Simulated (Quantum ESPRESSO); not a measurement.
# Simulated XPS, UPS and emission spectra of CaF2, part 2 of 7

Aim: the valence spectrum of CaF2 from He I to hard X-rays, and which orbitals make each feature.

Quantum ESPRESSO 7.5; DFT, LDA, plane waves, ultrasoft GBRV pseudopotentials, scalar-relativistic.

So far. Step 2 (The base run: self-consistent run): At this level the gap is 6.90 eV on the k-mesh of the self-consistent run, which can miss the band edges.

## (3) The base run: levels for the DOS

The levels for the density of states are solved on the fixed potential, without another SCF cycle.

Input file nscf.in:

```
&control
  calculation = 'nscf'
  prefix = 'pes'
  outdir = './tmp'
  pseudo_dir = './pp'
  verbosity = 'high'
/
&system
  ibrav = 0
  nat = 3
  ntyp = 2
  ecutwfc = 40.0
  ecutrho = 200.0
  occupations = 'smearing'
  nbnd = 22
  smearing = 'fd'
  degauss = 0.00147
/
&electrons
  conv_thr = 1.8e-08
  mixing_beta = 0.5
  electron_maxstep = 120
  diago_full_acc = .true.
/
ATOMIC_SPECIES
Ca 40.0780 ca_lda_v1.uspp.F.UPF
F 18.9984 f_lda_v1.4.uspp.F.UPF
CELL_PARAMETERS angstrom
 0.000000000 2.731000000 2.731000000
 2.731000000 0.000000000 2.731000000
 2.731000000 2.731000000 0.000000000
ATOMIC_POSITIONS crystal
Ca 0.000000000 0.000000000 0.000000000
F 0.750000000 0.750000000 0.750000000
F 0.250000000 0.250000000 0.250000000
K_POINTS automatic
12 12 12 0 0 0
```

The run is started by

```bash
$ OMP_NUM_THREADS=1 mpirun -n 4 pw.x -nk 4 -in nscf.in > nscf.out
```

The program printed:

```text
[banner, memory and clock lines left out]
Program PWSCF v.7.5 starts

          URL

     Atomic positions and unit cell read from directory:
     ./tmp/pes.save/

     Message from routine setup:
     using ibrav=0 with symmetry is DISCOURAGED, use correct ibrav instead

     G-vector sticks info

     bravais-lattice index     =            0
     lattice parameter (alat)  =       7.2985  a.u.
     unit-cell volume          =     274.9107 (a.u.)^3
     number of atoms/cell      =            3
     number of atomic types    =            2
     number of electrons       =        24.00
     number of Kohn-Sham states=           22
     kinetic-energy cutoff     =      40.0000  Ry
     charge density cutoff     =     200.0000  Ry
     Exchange-correlation=  SLA  PZ   NOGX NOGC
                           (   1   1   0   0   0   0   0)

     celldm(1)=   7.298533  celldm(2)=   0.000000  celldm(3)=   0.000000
     celldm(4)=   0.000000  celldm(5)=   0.000000  celldm(6)=   0.000000

     crystal axes: (cart. coord. in units of alat)
               a(1) = (   0.000000   0.707107   0.707107 )
               a(2) = (   0.707107   0.000000   0.707107 )
               a(3) = (   0.707107   0.707107   0.000000 )

     reciprocal axes: (cart. coord. in units 2 pi/alat)
               b(1) = ( -0.707107  0.707107  0.707107 )
               b(2) = (  0.707107 -0.707107  0.707107 )
               b(3) = (  0.707107  0.707107 -0.707107 )

     PseudoPot. # 1 for Ca read from file:
     ./pp/ca_lda_v1.uspp.F.UPF
     Pseudo is Ultrasoft + core correction, Zval = 10.0
     Generated by new atomic code, or converted to UPF format
     Using radial grid of  845 points,  6 beta functions with:
                l(1) =   0
                l(2) =   0
                l(3) =   1
                l(4) =   1
                l(5) =   2
                l(6) =   2
     Q(r) pseudized with  8 coefficients,  rinner =    1.500   1.500   1.500
                                                       1.500   1.500

     PseudoPot. # 2 for F  read from file:
     ./pp/f_lda_v1.4.uspp.F.UPF
     Pseudo is Ultrasoft, Zval =  7.0
     Generated by new atomic code, or converted to UPF format
     Using radial grid of  799 points,  4 beta functions with:
                l(1) =   0
                l(2) =   0
                l(3) =   1
                l(4) =   1
     Q(r) pseudized with  8 coefficients,  rinner =    0.950   0.950   0.950

     atomic species   valence    mass     pseudopotential
     Ca               10.00    40.07800     Ca( 1.00)
     F                 7.00    18.99840     F ( 1.00)

     48 Sym. Ops., with inversion, found

                                    s                        frac. trans.

      isym =  1     identity

 cryst.   s( 1) = (     1          0          0      )
                  (     0          1          0      )
                  (     0          0          1      )

 cart.    s( 1) = (  1.0000000 -0.0000000  0.0000000 )
                  ( -0.0000000  1.0000000  0.0000000 )
                  ( -0.0000000  0.0000000  1.0000000 )

      isym =  2     180 deg rotation - cart. axis [0,0,1]

 cryst.   s( 2) = (     0          1         -1      )
                  (     1          0         -1      )
                  (     0          0         -1      )

 cart.    s( 2) = ( -1.0000000  0.0000000  0.0000000 )
                  (  0.0000000 -1.0000000  0.0000000 )
                  (  0.0000000 -0.0000000  1.0000000 )

      isym =  3     180 deg rotation - cart. axis [0,1,0]

 cryst.   s( 3) = (     0         -1          1      )
                  (     0         -1          0      )
                  (     1         -1          0      )

 cart.    s( 3) = ( -1.0000000 -0.0000000 -0.0000000 )
                  (  0.0000000  1.0000000 -0.0000000 )
                  (  0.0000000  0.0000000 -1.0000000 )

      isym =  4     180 deg rotation - cart. axis [1,0,0]

 cryst.   s( 4) = (    -1          0          0      )
                  (    -1          0          1      )
                  (    -1          1          0      )

 cart.    s( 4) = (  1.0000000  0.0000000 -0.0000000 )
                  ( -0.0000000 -1.0000000 -0.0000000 )
                  ( -0.0000000 -0.0000000 -1.0000000 )

      isym =  5     180 deg rotation - cart. axis [1,1,0]

 cryst.   s( 5) = (    -1          0          1      )
[...]
cart.    s( 5) = ( -0.0000000  1.0000000 -0.0000000 )
[...]
isym =  6     180 deg rotation - cart. axis [1,-1,0]

 cryst.   s( 6) = (     0         -1          0      )
[...]
cart.    s( 6) = (  0.0000000 -1.0000000 -0.0000000 )
[...]
isym =  7      90 deg rotation - cart. axis [0,0,-1]

 cryst.   s( 7) = (     0          1          0      )
[...]
cart.    s( 7) = (  0.0000000  1.0000000  0.0000000 )
[...]
isym =  8      90 deg rotation - cart. axis [0,0,1]

 cryst.   s( 8) = (     1          0         -1      )
[...]
cart.    s( 8) = ( -0.0000000 -1.0000000  0.0000000 )
[...]
isym =  9     180 deg rotation - cart. axis [1,0,1]

 cryst.   s( 9) = (    -1          1          0      )
[...]
cart.    s( 9) = (  0.0000000  0.0000000  1.0000000 )
[...]
isym = 10     180 deg rotation - cart. axis [-1,0,1]

 cryst.   s(10) = (     0          0         -1      )
[...]
cart.    s(10) = ( -0.0000000  0.0000000 -1.0000000 )
[...]
isym = 11      90 deg rotation - cart. axis [0,1,0]

 cryst.   s(11) = (     0          0          1      )
[...]
cart.    s(11) = ( -0.0000000 -0.0000000  1.0000000 )
[...]
isym = 12      90 deg rotation - cart. axis [0,-1,0]

 cryst.   s(12) = (     1         -1          0      )
[...]
cart.    s(12) = (  0.0000000 -0.0000000 -1.0000000 )
[...]
isym = 13     180 deg rotation - cart. axis [0,1,1]

 cryst.   s(13) = (     1          0          0      )
[...]
cart.    s(13) = ( -1.0000000  0.0000000 -0.0000000 )
[...]
isym = 14     180 deg rotation - cart. axis [0,1,-1]

 cryst.   s(14) = (    -1          0          0      )
[...]
cart.    s(14) = ( -1.0000000 -0.0000000  0.0000000 )
[...]
isym = 15      90 deg rotation - cart. axis [-1,0,0]

 cryst.   s(15) = (     0         -1          1      )
[...]
cart.    s(15) = (  1.0000000 -0.0000000 -0.0000000 )
[...]
1.2125   2.0904   2.4150   2.4150  11.1665  12.0932  12.0932  13.7221
    13.9977  13.9977  17.4584  20.6588  20.6588  24.8095

     occupation numbers
     1.0000   1.0000   1.0000   1.0000   1.0000   1.0000   1.0000   1.0000
     1.0000   1.0000   1.0000   1.0000   0.0000   0.0000   0.0000   0.0000
     0.0000   0.0000   0.0000   0.0000   0.0000   0.0000

          k = 0.2357 0.2357-0.2357 (  1167 PWs)   bands (ev):

[...]
13.9279  13.9279  16.7801  21.4014  21.4014  24.2573

     occupation numbers
[...]
0.0000   0.0000   0.0000   0.0000   0.0000   0.0000

          k = 0.2946 0.2946-0.2946 (  1176 PWs)   bands (ev):

[...]
13.8769  13.8769  16.4314  22.0376  22.0376  23.8950

     occupation numbers
[...]
0.0000   0.0000   0.0000   0.0000   0.0000   0.0000

          k =-0.3536-0.3536 0.3536 (  1170 PWs)   bands (ev):

[...]
13.8582  13.8582  16.3585  22.3007  22.3007  23.7688

     occupation numbers
[...]
0.0000   0.0000   0.0000   0.0000   0.0000   0.0000

          k = 0.1179 0.0000-0.0000 (  1199 PWs)   bands (ev):

[...]
14.1064  14.1064  19.2385  19.4787  19.4787  25.5859

     occupation numbers
[...]
0.0000   0.0000   0.0000   0.0000   0.0000   0.0000

          k = 0.1768 0.0589-0.0589 (  1184 PWs)   bands (ev):

[...]
occupation numbers
[...]
k = 0.2357 0.1179-0.1179 (  1182 PWs)   bands (ev):

[...]
occupation numbers
[...]
k = 0.2946 0.1768-0.1768 (  1172 PWs)   bands (ev):

[...]
occupation numbers
[...]
k = 0.3536 0.2357-0.2357 (  1176 PWs)   bands (ev):

[...]
occupation numbers
[...]
k =-0.2946-0.4125 0.4125 (  1178 PWs)   bands (ev):

[...]
occupation numbers
[...]
k =-0.2357-0.3536 0.3536 (  1179 PWs)   bands (ev):

[...]
occupation numbers
[...]
k =-0.1768-0.2946 0.2946 (  1177 PWs)   bands (ev):

[...]
occupation numbers
[...]
k =-0.1179-0.2357 0.2357 (  1178 PWs)   bands (ev):

[...]
occupation numbers
[...]
k =-0.0589-0.1768 0.1768 (  1177 PWs)   bands (ev):

[...]
k =-0.0000-0.1179 0.1179 (  1183 PWs)   bands (ev):

[...]
k = 0.2357 0.0000-0.0000 (  1179 PWs)   bands (ev):

[...]
k = 0.2946 0.0589-0.0589 (  1181 PWs)   bands (ev):

[...]
k = 0.3536 0.1179-0.1179 (  1176 PWs)   bands (ev):

[...]
k = 0.4125 0.1768-0.1768 (  1177 PWs)   bands (ev):

[...]
k =-0.2357-0.4714 0.4714 (  1177 PWs)   bands (ev):

[...]
k =-0.1768-0.4125 0.4125 (  1170 PWs)   bands (ev):

[...]
k =-0.1179-0.3536 0.3536 (  1174 PWs)   bands (ev):

[...]
k =-0.0589-0.2946 0.2946 (  1174 PWs)   bands (ev):

[...]
k = 0.0000-0.2357 0.2357 (  1175 PWs)   bands (ev):

[...]
k = 0.3536 0.0000 0.0000 (  1174 PWs)   bands (ev):

[...]
k = 0.4125 0.0589-0.0589 (  1175 PWs)   bands (ev):

[...]
k = 0.4714 0.1179-0.1179 (  1182 PWs)   bands (ev):

[...]
k =-0.1768-0.5303 0.5303 (  1172 PWs)   bands (ev):

[...]
k =-0.1179-0.4714 0.4714 (  1168 PWs)   bands (ev):

[...]
k =-0.0589-0.4125 0.4125 (  1173 PWs)   bands (ev):

[...]
k = 0.0000-0.3536 0.3536 (  1171 PWs)   bands (ev):

[...]
k = 0.4714 0.0000-0.0000 (  1174 PWs)   bands (ev):

[...]
k = 0.5303 0.0589-0.0589 (  1177 PWs)   bands (ev):

[...]
k =-0.1179-0.5893 0.5893 (  1169 PWs)   bands (ev):

[...]
k =-0.0589-0.5303 0.5303 (  1162 PWs)   bands (ev):

[...]
k = 0.5893 0.0000-0.0000 (  1170 PWs)   bands (ev):

[...]
k = 0.0000-0.5893 0.5893 (  1160 PWs)   bands (ev):

[...]
k =-0.7071 0.0000 0.0000 (  1162 PWs)   bands (ev):

[...]
k = 0.2357 0.1179 0.0000 (  1180 PWs)   bands (ev):

[...]
k = 0.2946 0.1768-0.0589 (  1183 PWs)   bands (ev):

[...]
k = 0.3536 0.2357-0.1179 (  1170 PWs)   bands (ev):

[...]
k = 0.3536 0.1179 0.0000 (  1183 PWs)   bands (ev):

[...]
k = 0.4125 0.1768-0.0589 (  1177 PWs)   bands (ev):

[...]
k = 0.0000-0.2357 0.3536 (  1174 PWs)   bands (ev):

[...]
k = 0.4714 0.1179-0.0000 (  1179 PWs)   bands (ev):

[...]
k = 0.0000-0.3536 0.4714 (  1166 PWs)   bands (ev):

[...]
k =-0.1179-0.5893 0.7071 (  1174 PWs)   bands (ev):

[...]
k =-0.0589-0.5303 0.6482 (  1175 PWs)   bands (ev):

[...]
k =-0.0000-0.4714 0.5893 (  1171 PWs)   bands (ev):

[...]
k =-0.7071 0.1179-0.0000 (  1170 PWs)   bands (ev):

[...]
k =-0.2357-0.4714 0.7071 (  1173 PWs)   bands (ev):

[...]
occupation numbers
[...]
k =-0.1768-0.4125 0.6482 (  1176 PWs)   bands (ev):

[...]
occupation numbers
[...]
k =-0.1179-0.3536 0.5893 (  1176 PWs)   bands (ev):

[...]
occupation numbers
[...]
k =-0.1179-0.4714 0.7071 (  1180 PWs)   bands (ev):

[...]
occupation numbers
[...]
k =-0.0589-0.4125 0.6482 (  1173 PWs)   bands (ev):

[...]
13.7965  16.6193  17.6613  18.5355  19.1911  23.5143

     occupation numbers
[...]
0.0000   0.0000   0.0000   0.0000   0.0000   0.0000

          k = 0.0000-0.3536 0.5893 (  1180 PWs)   bands (ev):

[...]
13.8008  16.3214  17.8456  18.3455  19.5989  23.9696

     occupation numbers
[...]
0.0000   0.0000   0.0000   0.0000   0.0000   0.0000

          k =-0.7071 0.2357 0.0000 (  1174 PWs)   bands (ev):

   -32.5267 -16.8118 -16.3902 -13.8744 -13.6050 -13.1956   0.3985   0.9665
     1.5537   2.2065   2.6226   2.8738  11.0500  12.5451  12.7004  13.1308
    13.7908  17.2034  17.2151  18.3277  19.1976  22.7159

     occupation numbers
     1.0000   1.0000   1.0000   1.0000   1.0000   1.0000   1.0000   1.0000
     1.0000   1.0000   1.0000   1.0000   0.0000   0.0000   0.0000   0.0000
     0.0000   0.0000   0.0000   0.0000   0.0000   0.0000

          k =-0.7071 0.3536 0.0000 (  1176 PWs)   bands (ev):

   -32.5267 -16.6156 -16.6156 -13.8751 -13.3853 -13.3853   0.6134   0.7427
     1.8705   1.8705   2.6500   2.8446  11.1490  12.5916  12.7835  12.7835
    13.7962  17.1169  18.2310  18.2508  18.2508  24.4353

     occupation numbers
     1.0000   1.0000   1.0000   1.0000   1.0000   1.0000   1.0000   1.0000
     1.0000   1.0000   1.0000   1.0000   0.0000   0.0000   0.0000   0.0000
     0.0000   0.0000   0.0000   0.0000   0.0000   0.0000

     the Fermi energy is     3.8925 ev
     (compare with:     3.9454 eV, computed in scf)

     XML data file, pseudopotentials, collected wavefunctions

                                        0.00s GPU  (     618 calls)
```

It took 2.5 s on 4 MPI ranks of AMD EPYC 9R45, shared host.

This step gave:

```yaml
fermi_energy: 3.892 eV
```

[end of part 2 of 7]

[Logs are printed without paths, hosts, clocks, repeated set-up lines and the standing remarks that a program may print on its own settings, such as how far it seeks lower states.]

[Hosts, paths, dates, database ids (printed as entryN), source tags and the programs' standing remarks are cut or masked in the printed files.]

[Maps of the electrostatic potential energy from the unnamed code leave out the sawtooth potential of an applied field or a dipole correction, so their vacuum need not be flat; work functions include it.]

[Peak lists hold at most the 14 tallest peaks of each spectrum; further lines can be left out.]
